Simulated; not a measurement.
# LiTaS3 (model cell, started as cubic perovskite with Ta in the octahedra): a soft mode frozen in, part 2 of 3

Which phase does LiTaS3 (model cell, started as cubic perovskite with Ta in the octahedra) fall into along its unstable mode, and how much energy does it gain?

DFT PBEsol, scalar-relativistic, plane waves, PAW; PAW set soft_1.

So far, highest frequency on the path or at a solved wavevector (cm⁻¹): step 2 (the dispersion) 516. Also lowest frequency on the path (cm⁻¹): step 2 -177.

The structure was built from a prototype and need not be the compound's stable phase.

### Step 5. Energy along the mode, all amplitudes (two of the runs are shown above)

An imaginary frequency means negative curvature, so the energy should fall and then rise again as anharmonic terms take over.

This step gave:

```
depth at the lowest point sampled  : 23.41 meV/atom
largest atomic shift at that point : 0.6 Å
```

Table of energy from the parent by largest atomic shift:

```
largest atomic shift (Å)  energy from the parent (meV/atom)
                   0.000                                  0
                   0.040                              -0.12
                   0.080                             -0.479
                   0.140                              -1.46
                   0.220                              -3.56
                   0.320                              -7.38
                   0.450                              -14.0
                   0.600                              -23.4
```

Displacement at unit largest shift by atom:

```
atom  x (Å)  y (Å)  z (Å)  size
 Li1   1.00   0.00   0.00  1.00
 Li2  -1.00   0.00   0.00  1.00
 Ta3   0.00   0.00   0.00  0.00
 Ta4   0.00   0.00   0.00  0.00
  S5  -0.07   0.00   0.00  0.07
  S6   0.07   0.00   0.00  0.07
  S7   0.00   0.00   0.00  0.00
  S8   0.00   0.00   0.00  0.00
  S9   0.00   0.00   0.00  0.00
 S10   0.00   0.00   0.00  0.00
```

The lowest of the steps tried is the last one, at 0.6 Å, 23.4 meV/atom below the parent; the bottom of the well need not coincide with a step.

### Step 6. Relaxation from the frozen mode

Starting from the lowest point found, all atoms and the cell are let go, so that strain and other modes of the same symmetry can join in.

Contents of input.yaml:

```yaml
crystal:
  lattice:
    - [4.7703316616, 0.0, 0.0]
    - [0.0, 4.7703316616, 0.0]
    - [0.0, 0.0, 9.5406633232]
  atoms:
    - { symbol: Li, position: [0.1257774181, 0.0, 0.0] }
    - { symbol: Li, position: [-0.1257774181, 0.0, 0.5] }
    - { symbol: Ta, position: [0.5, 0.5, 0.25] }
    - { symbol: Ta, position: [0.5, 0.5, 0.75] }
    - { symbol: S, position: [0.4914962496, 0.5, 0.0] }
    - { symbol: S, position: [0.5085037504, 0.5, 0.5] }
    - { symbol: S, position: [0.5, 0.0, 0.25] }
    - { symbol: S, position: [0.5, 0.0, 0.75] }
    - { symbol: S, position: [0.0, 0.5, 0.25] }
    - { symbol: S, position: [0.0, 0.5, 0.75] }
kpoints:
  mp_grid: { grid: [8, 8, 4] }
hamiltonian:
  xc: pbesol
  pseudopotentials: { kind: paw, paw: { folder: soft_1 }, xc_functional: pbe }
scf:
  occupations: { method: methfessel_paxton, width: 0.2 }
output:
  forces: true
  stress: true
  eigenvalues: true
  write_density: true
  write_potential: true
  elf: true
  volumetric_format: npy
relax:
  adjacent_minimum: "off"
  f_tol: 0.002
  max_steps: 120
  cell: { stress_tol: 0.03 }
```

On the command line:

```console
$ dft run input.yaml --threads 8 --pin off --max-ram 16384MiB --backend cpu --events-out ev --progress --plain --runs-dir out
```

Numbers of over 12 decimals in the logs are rounded to 6 here.

Log:

```text
[...]
Crystal: 10 atoms, lattice volume = 217.108 Å³
Basis set: ecut = 420 eV, 4207 PW (Γ), exchange–correlation on 64×64×128 points (8 copies of the dense FFT grid, shifted against one another)
Bands: 44, of which v1, the nominal top of the filled ones, is band 34 counted from 1 (33 counted from 0)
Symmetry: 8 space group operations
[...]
k-points: 75 of 256
[...]
SCF iter   1: F=—  HF=-25338.829609 eV  |F-HF|=—  |Δ(HF+E_count)|=         —  Δρ=3.05e-2  dr2=3.45e0  ethr=3.10e-3  ⟨swp⟩=7.8  Hψ=14920  notcnv=0
[...]
SCF iter   9: F=-25338.058577 eV  HF=-25338.058577 eV  |F-HF|=5.77e-8  |Δ(HF+E_count)|=   1.60e-6  S|Δr|=    0.00e0  Δρ=3.79e-6  dr2=4.98e-8  ethr=1.47e-10  ⟨swp⟩=18.7  Hψ=27571  notcnv=0
SCF 1 converged in 9 iterations: F = -25338.058577 eV  dr2 = 4.98e-8
[...]
relax step   1: F+E_penalty+E_count = -25338.05857739 eV  Δ(F+E_penalty+E_count) = +0.000e0 eV  max|allowed force component| = 3.303e-1 eV/Å  Δτ_max = 0.0000 Å  P = +0.217 GPa  Ω = 217.108 Å³  (9 SCF iters, dr2 threshold 1.00e-7 eV, accepted)
Crystal: 10 atoms, lattice volume = 218.586 Å³
[...]
SCF iter   6: F=-25338.193386 eV  HF=-25338.193387 eV  |F-HF|=1.96e-7  |Δ(HF+E_count)|=   9.58e-7  S|Δr|=    0.00e0  Δρ=8.69e-6  dr2=2.66e-7  ethr=1.47e-9  ⟨swp⟩=14.6  Hψ=28361  notcnv=0
SCF 2 converged in 6 iterations: F = -25338.193386 eV  dr2 = 2.66e-7
relax step   2: F+E_penalty+E_count = -25338.19338649 eV  Δ(F+E_penalty+E_count) = -1.348e-1 eV  max|allowed force component| = 3.497e-1 eV/Å  Δτ_max = 0.1950 Å  P = -0.213 GPa  Ω = 218.586 Å³  energy of the carried Pulay correction = -1.834e-4 eV  (6 SCF iters, dr2 threshold 1.00e-6 eV, accepted)
Crystal: 10 atoms, lattice volume = 218.887 Å³
Basis set: ecut = 420 eV, 4209 PW (Γ), exchange–correlation on 64×64×128 points (8 copies of the dense FFT grid, shifted against one another)
[...]
SCF iter   6: F=-25338.326286 eV  HF=-25338.326287 eV  |F-HF|=1.53e-7  |Δ(HF+E_count)|=   4.51e-7  S|Δr|=    0.00e0  Δρ=6.54e-6  dr2=1.90e-7  ethr=1.47e-9  ⟨swp⟩=14.2  Hψ=27359  notcnv=0
SCF 3 converged in 6 iterations: F = -25338.326286 eV  dr2 = 1.90e-7
relax step   3: F+E_penalty+E_count = -25338.32628639 eV  Δ(F+E_penalty+E_count) = -1.329e-1 eV  max|allowed force component| = 3.172e-1 eV/Å  Δτ_max = 0.1956 Å  P = -0.092 GPa  Ω = 218.887 Å³  energy of the carried Pulay correction = -2.207e-4 eV  (6 SCF iters, dr2 threshold 1.00e-6 eV, accepted)
[... from here on, the SCF cycles and remarks between the steps are left out ...]
relax step   4: F+E_penalty+E_count = -25338.43968976 eV  Δ(F+E_penalty+E_count) = -1.134e-1 eV  max|allowed force component| = 2.448e-1 eV/Å  Δτ_max = 0.1956 Å  P = +0.080 GPa  Ω = 219.235 Å³  energy of the carried Pulay correction = -2.636e-4 eV  (6 SCF iters, dr2 threshold 1.00e-6 eV, accepted)
relax step   5: F+E_penalty+E_count = -25338.51921905 eV  Δ(F+E_penalty+E_count) = -7.953e-2 eV  max|allowed force component| = 1.629e-1 eV/Å  Δτ_max = 0.1955 Å  P = -0.224 GPa  Ω = 220.774 Å³  energy of the carried Pulay correction = -4.527e-4 eV  (6 SCF iters, dr2 threshold 1.00e-6 eV, accepted)
relax step   6: F+E_penalty+E_count = -25338.56754155 eV  Δ(F+E_penalty+E_count) = -4.832e-2 eV  max|allowed force component| = 7.617e-2 eV/Å  Δτ_max = 0.2000 Å  P = +0.128 GPa  Ω = 220.738 Å³  energy of the carried Pulay correction = -4.483e-4 eV  (6 SCF iters, dr2 threshold 1.00e-6 eV, accepted)
relax step   7: F+E_penalty+E_count = -25338.58501432 eV  Δ(F+E_penalty+E_count) = -1.747e-2 eV  max|allowed force component| = 2.071e-2 eV/Å  Δτ_max = 0.1867 Å  P = -0.104 GPa  Ω = 222.092 Å³  energy of the carried Pulay correction = -6.136e-4 eV  (7 SCF iters, dr2 threshold 3.63e-7 eV, accepted)
relax step   8: F+E_penalty+E_count = -25338.58656156 eV  Δ(F+E_penalty+E_count) = -1.547e-3 eV  max|allowed force component| = 3.578e-3 eV/Å  Δτ_max = 0.0642 Å  P = +0.024 GPa  Ω = 222.009 Å³  energy of the carried Pulay correction = -6.035e-4 eV  (7 SCF iters, dr2 threshold 4.98e-8 eV, accepted)
relax step   9: F+E_penalty+E_count = -25338.58662875 eV  Δ(F+E_penalty+E_count) = -6.720e-5 eV  max|allowed force component| = 1.143e-3 eV/Å  Δτ_max = 0.0151 Å  P = -0.004 GPa  Ω = 222.136 Å³  energy of the carried Pulay correction = -6.189e-4 eV  (7 SCF iters, dr2 threshold 2.60e-9 eV, accepted)
relax step  10: F+E_penalty+E_count = -25338.58663406 eV  Δ(F+E_penalty+E_count) = -5.302e-6 eV  max|allowed force component| = 1.643e-4 eV/Å  Δτ_max = 0.0054 Å  P = +0.002 GPa  Ω = 222.141 Å³  energy of the carried Pulay correction = -6.195e-4 eV  (7 SCF iters, accepted)
Basis set: ecut = 420 eV, 4307 PW (Γ), exchange–correlation on 64×72×144 points (8 copies of the dense FFT grid, shifted against one another)
[...]
SCF iter   6: F=-25338.587277 eV  HF=-25338.587277 eV  |F-HF|=1.09e-11  |Δ(HF+E_count)|=  1.53e-10  S|Δr|=    0.00e0  Δρ=3.59e-8  dr2=4.88e-12  ethr=1.00e-12  ⟨swp⟩=9.4  Hψ=17449  notcnv=0
SCF 11 converged in 6 iterations: F = -25338.587277 eV  dr2 = 4.88e-12
relax step  11: F+E_penalty+E_count = -25338.58727726 eV  Δ(F+E_penalty+E_count) = -6.432e-4 eV  max|allowed force component| = 1.606e-4 eV/Å  Δτ_max = 0.0000 Å  P = +0.002 GPa  Ω = 222.141 Å³  stress off target by 3.20e-3 GPa  SCF on the basis re-selected at this cell (its energy is not comparable with the rows above)  (6 SCF iters)
basis re-selected at this cell: Δ(F+E_penalty+E_count) = -6.432e-4 eV, ΔP = +0.001 GPa vs the last step (what re-selecting the basis moved, of the pressure what is left beyond the Pulay correction that the steps carried, after the strain that the cell walked since its last selection, with what the two solves' SCF thresholds leave and, on support functions, any second-order correction that the steps lacked; it is no measure of the basis error at this ecutwfc). The dense FFT grid was sized anew with the basis: this SCF ran on 32×36×72 points, the steps before it on 32×32×64, so part of this shift can come from that change (see relax.cell in the input reference). [rest of the remark cut]
SCF converged after 6 iterations
[...]
Free energy (F): -25338.587277 eV
[...]
Internal energy: -25338.576983 eV  (E = F + TS)
E sigma→0 (E₀):  -25338.584704 eV
Entropy (-TS):   -0.010295 eV (-1.029 meV/atom)
Fermi energy:    5.510007 eV
[...]
--- Forces (eV/Å), atoms counted from 1 ---
  atom   1  Li    -0.00000118     0.00000000     0.00000000
  atom   2  Li     0.00000118     0.00000000     0.00000000
  atom   3  Ta    -0.00000000     0.00000000    -0.00000000
  atom   4  Ta    -0.00000000     0.00000000     0.00000000
  atom   5  S      0.00016065     0.00000000     0.00000000
  atom   6  S     -0.00016065     0.00000000     0.00000000
  atom   7  S     -0.00000000     0.00000000    -0.00000000
  atom   8  S      0.00000000     0.00000000     0.00000000
  atom   9  S      0.00000000    -0.00000000    -0.00000000
  atom  10  S      0.00000000    -0.00000000     0.00000000
  max |Σ_I F_I| component: 6.94e-29 eV/Å
--- Stress (GPa, compression-positive) ---
        0.001350       0.000000       0.000000
        0.000000       0.003199       0.000000
        0.000000       0.000000       0.002386
  P = ⅓ Tr σ = 0.0023 GPa (0.023 kbar)
--- Band table (eV; the first three rows and the last of 75) ---
  k-point 0: bands = [... 30 lower, 4.7262, 4.8020, 4.8382, 4.8483, 4.8841, 4.9195, 4.9211, 4.9847, ... 6 higher]
  k-point 1: bands = [... 30 lower, 4.6958, 4.7088, 4.7720, 4.7972, 4.9291, 4.9663, 5.3777, 5.6982, ... 6 higher]
  k-point 2: bands = [... 30 lower, 4.6931, 4.6931, 4.7856, 4.7856, 4.9483, 4.9483, 6.2964, 6.2964, ... 6 higher]
  k-point 74: bands = [... 30 lower, 4.8259, 4.8259, 5.7098, 5.7098, 7.6901, 7.6901, 8.2195, 8.2195, ... 6 higher]
--- Relaxed structure (10 steps of the walk, 10 accepted, 1 SCFs on fresh bases) ---
  F+E_penalty+E_count = -25338.58727726 eV   max|allowed force component| = 1.606e-4 eV/Å   (the final SCF, on the basis selected at the relaxed cell)
  cell:  # Å, volume = 222.1406 Å³
    - [4.746806, 0.0, 0.0]
    - [0.0, 4.836702, 0.0]
    - [0.0, 0.0, 9.675586]
  atoms:
    - { symbol: Li, position: [0.388449, 0, 0] }
    - { symbol: Li, position: [-0.388449, 0, 0.500000] }
    - { symbol: Ta, position: [0.5, 0.5, 0.250000] }
    - { symbol: Ta, position: [0.5, 0.5, 0.750000] }
    - { symbol: S, position: [0.499942, 0.5, 0] }
    - { symbol: S, position: [0.500058, 0.5, 0.500000] }
    - { symbol: S, position: [0.5, 0, 0.250000] }
    - { symbol: S, position: [0.5, 0, 0.750000] }
    - { symbol: S, position: [5.812692392968013e-19, 0.5, 0.250000] }
    - { symbol: S, position: [5.812692392968013e-19, 0.5, 0.750000] }
```

Run time: 58 s. Hardware: 8 threads of Arm Neoverse V2, shared host; peak memory 1.1 GiB; 7.5 min of CPU time.

Step by step:

| step | energy less that of the first step (eV) | largest force component (eV/Å) | pressure (GPa) | volume (Å³) |
| --- | --- | --- | --- | --- |
| 1 | 0.0000 | 0.3303 | 0.22 | 217.11 |
| 2 | -0.1348 | 0.3497 | -0.21 | 218.59 |
| 3 | -0.2677 | 0.3172 | -0.09 | 218.89 |
| 4 | -0.3811 | 0.2448 | 0.08 | 219.24 |
| 5 | -0.4606 | 0.1629 | -0.22 | 220.77 |
| 6 | -0.5090 | 0.0762 | 0.13 | 220.74 |
| 7 | -0.5264 | 0.0207 | -0.10 | 222.09 |
| 8 | -0.5280 | 0.0036 | 0.02 | 222.01 |
| 9 | -0.5281 | 0.0011 | 0.00 | 222.14 |
| 10 | -0.5281 | 0.0002 | 0.00 | 222.14 |
| 11* | -0.5287 | 0.0002 | 0.00 | 222.14 |

Relaxation steps marked * repeat the geometry before them on a plane-wave basis chosen anew for their cell, so energy and pressure can jump there.

The run keeps the 8 symmetry operations that it works with, so distortions that break them were not tested.

| cell as run | before | after | change |
| --- | --- | --- | --- |
| a (Å) | 4.770 | 4.747 | -0.5 % |
| b (Å) | 4.770 | 4.837 | +1.4 % |
| c (Å) | 9.541 | 9.676 | +1.4 % |
| volume (Å³/atom) | 21.71 | 22.21 | +2.3 % |

The atoms that moved most (Å, as changes of fractional coordinates times the final cell):

```
atom      dx     dy     dz  length
 Li1   1.247  0.000  0.000   1.247
 Li2  -1.247  0.000  0.000   1.247
  S5   0.040  0.000  0.000   0.040
  S6  -0.040  0.000  0.000   0.040
```

The relaxed structure:

```cif
data_structure
_symmetry_space_group_name_H-M 'P 1'
_symmetry_Int_Tables_number 1
_cell_length_a 4.7468
_cell_length_b 4.8367
_cell_length_c 9.6756
_cell_angle_alpha 90.000
_cell_angle_beta 90.000
_cell_angle_gamma 90.000
_cell_volume 222.14
loop_
_atom_site_label
_atom_site_type_symbol
_atom_site_fract_x
_atom_site_fract_y
_atom_site_fract_z
_atom_site_occupancy
Li1 Li 0.38845 0.00000 0.00000 1
Li2 Li 0.61155 0.00000 0.50000 1
Ta3 Ta 0.50000 0.50000 0.25000 1
Ta4 Ta 0.50000 0.50000 0.75000 1
S5 S 0.49994 0.50000 0.00000 1
S6 S 0.50006 0.50000 0.50000 1
S7 S 0.50000 0.00000 0.25000 1
S8 S 0.50000 0.00000 0.75000 1
S9 S 0.00000 0.50000 0.25000 1
S10 S 0.00000 0.50000 0.75000 1
```

This step gave:

```yaml
pressure: 0.002312 GPa
volume_per_atom: 22.21 Å³
```

ELF in the ac plane at fractional y = 0.500, with atoms of Ta and S within 0.2 Å of it. It is the smooth field of the valence electrons, not physical close to the nuclei.

Ten even steps from '_' (0.01) to '@' (0.84), each cell a mean:
```
____::**@@@@==::**@@@@==____
..__..--##@@@@@@@@@@**::__..
##++--::--++******++::::==**
@@@@%%==..::====--..::**%%@@
**%%@@**::**%%%%%%==--%%@@##
__++@@**==%%++::##**--%%%%::
::**@@**--####++%%**--%%@@==
@@@@@@++::==**##**::::##@@@@
@@%%++--::----==--::::==**%%
==::..::**%%@@%%%%##==....--
____..++@@@@##**%%@@##--____
____::##@@%%::__++@@@@++..__
____::##@@@@==::**@@%%==..__
......--%%@@@@@@@@@@**::__..
##++--::==++******++--::==**
@@@@%%==::::====--::::**%%@@
**%%@@**::**%%%%%%==--%%@@##
__++@@**==%%++::##**--%%%%::
::**@@**--####++%%**--%%@@==
@@@@@@++::==**##**::::##@@@@
@@%%++--::--------::::==**%%
==::..::++%%@@@@@@##==....--
____..++@@@@##**@@@@%%--____
____::##@@%%::__++@@@@++..__
```
Columns run along a (4.7 Å), rows up along c (9.7 Å). Atoms in or near the plane, at fractional coordinates: Ta at (0.50, 0.25), Ta at (0.50, 0.75), S at (0.50, 0.00), S at (0.50, 0.50), S at (0.00, 0.25), S at (0.00, 0.75).

Electrostatic potential energy in the ac plane at fractional y = 0.500, with atoms of Ta and S within 0.2 Å of it. With pseudopotentials it is smooth inside the atoms' cores, unlike the true potential.

Ten even steps from '0' (-52 eV) to '9' (11 eV), each cell a mean:
```
99998422269999
99999754689999
99999887899999
78998765678987
24787410258863
32576200037732
22686200147742
46887533468875
89999877789999
99999877789999
99998632479999
99997323258999
99998422269999
99999754689999
99999887889999
78998765678987
24787411258863
32576200037732
22686200047742
46887533468875
89999877789999
99999877789999
99998632479999
99997323259999
```
Columns run along a (4.7 Å; values clipped at the 3rd and 97th percentile), rows up along c (9.7 Å). Atoms in or near the plane, at fractional coordinates: Ta at (0.50, 0.25), Ta at (0.50, 0.75), S at (0.50, 0.00), S at (0.50, 0.50), S at (0.00, 0.25), S at (0.00, 0.75).

Valence density in the ac plane at fractional y = 0.500, with atoms of Ta and S within 0.2 Å of it. It is the smooth field of the valence electrons, not physical close to the nuclei.

Ten even steps from '_' (0.0 e/Å³) to '@' (4.5 e/Å³), each cell a mean:
```
________..::::..::..________
__________..::::....________
____________......__________
....______....::..________..
::::..__..--##%%**::__....::
__::::..::**@@@@@@==....::..
..::::....++@@@@%%--....::::
......____..==++--..____....
____________....____________
__________........__________
__________..::::::..________
________..::..__::..________
________..::::..::..________
__________..::::....________
____________......__________
....______..::::..________..
::::..__..--##%%**::__....::
__::::..::**@@%%@@==....::..
..::::....++@@@@%%--....::::
......____..==++--..____....
____________....____________
__________........__________
__________..::::::..________
________..::..__::..________
```
Columns run along a (4.7 Å), rows up along c (9.7 Å). Atoms in or near the plane, at fractional coordinates: Ta at (0.50, 0.25), Ta at (0.50, 0.75), S at (0.50, 0.00), S at (0.50, 0.50), S at (0.00, 0.25), S at (0.00, 0.75).

The distorted start has space group Pmma; the relaxation ends in Pmma.

### Step 7. The new phase in its own primitive cell

The relaxed structure is symmetrised, reduced to its primitive cell and relaxed tightly, as its phonons need.

Contents of input.yaml:

```yaml
crystal:
  lattice:
    - [9.6755855029, 0.0, 0.0]
    - [0.0, 4.8367015903, 0.0]
    - [0.0, 0.0, 4.7468059156]
  atoms:
    - { symbol: Li, position: [0.75, 0.0, 0.3884491468] }
    - { symbol: Li, position: [0.25, 0.0, 0.6115508532] }
    - { symbol: Ta, position: [0.5, 0.5, 0.5] }
    - { symbol: Ta, position: [0.0, 0.5, 0.5] }
    - { symbol: S, position: [0.75, 0.5, 0.4999421714] }
    - { symbol: S, position: [0.25, 0.5, 0.5000578286] }
    - { symbol: S, position: [0.5, 0.0, 0.5] }
    - { symbol: S, position: [0.0, 0.0, 0.5] }
    - { symbol: S, position: [0.5, 0.5, 0.0] }
    - { symbol: S, position: [0.0, 0.5, 0.0] }
kpoints:
  mp_grid: { grid: [4, 8, 8] }
hamiltonian:
  xc: pbesol
  pseudopotentials: { kind: paw, paw: { folder: soft_1 }, xc_functional: pbe }
scf:
  occupations: { method: methfessel_paxton, width: 0.2 }
output:
  forces: true
  stress: true
  eigenvalues: true
relax:
  adjacent_minimum: "off"
  f_tol: 0.001
  max_steps: 60
  cell: { stress_tol: 0.01 }
```

Log:

```text
[...]
Crystal: 10 atoms, lattice volume = 222.141 Å³
Basis set: ecut = 420 eV, 4307 PW (Γ), exchange–correlation on 144×72×64 points (8 copies of the dense FFT grid, shifted against one another)
Bands: 44, of which v1, the nominal top of the filled ones, is band 34 counted from 1 (33 counted from 0)
Symmetry: 8 space group operations
[...]
k-points: 75 of 256
[...]
- { symbol: Li, position: [0.25, 0.0, 0.6115508532] }
    - { symbol: Ta, position: [0.5, 0.500000, 0.5] }
    - { symbol: Ta, position: [0.0, 0.500000, 0.5] }
    - { symbol: S, position: [0.75, 0.500000, 0.499942] }
    - { symbol: S, position: [0.25, 0.500000, 0.5000578286] }
    - { symbol: S, position: [0.5, 0.0, 0.5] }
    - { symbol: S, position: [0.0, 0.0, 0.5] }
    - { symbol: S, position: [0.5, 0.500000, 0.0] }
    - { symbol: S, position: [0.0, 0.500000, 0.0] }
[key lines of the parts left out:]
SCF converged after 6 iterations
Free energy (F): -25338.587277 eV
Fermi energy:    5.510007 eV
P = ⅓ Tr σ = 0.0023 GPa (0.023 kbar)
```

It took 12 s on 8 threads; peak memory 1.1 GiB; 92 s of CPU time.

Little changed from the start: no atom moved by 0.005 Å and no cell edge by 0.1 %.

This step gave:

```yaml
pressure: 0.002310 GPa
```

The largest force component left is 0.16 meV/Å and the pressure is 0.002 GPa, within the tolerances set. The cell now holds 22.21 Å³/atom.

(Continued in part 3 of 3.)

[Logs are printed without paths, hosts, clocks, repeated set-up lines and the standing remarks that a program may print on its own settings, such as how far it seeks lower states.]

[Hosts, paths, dates, database ids (printed as entryN), source tags and the programs' standing remarks are cut or masked in the printed files.]
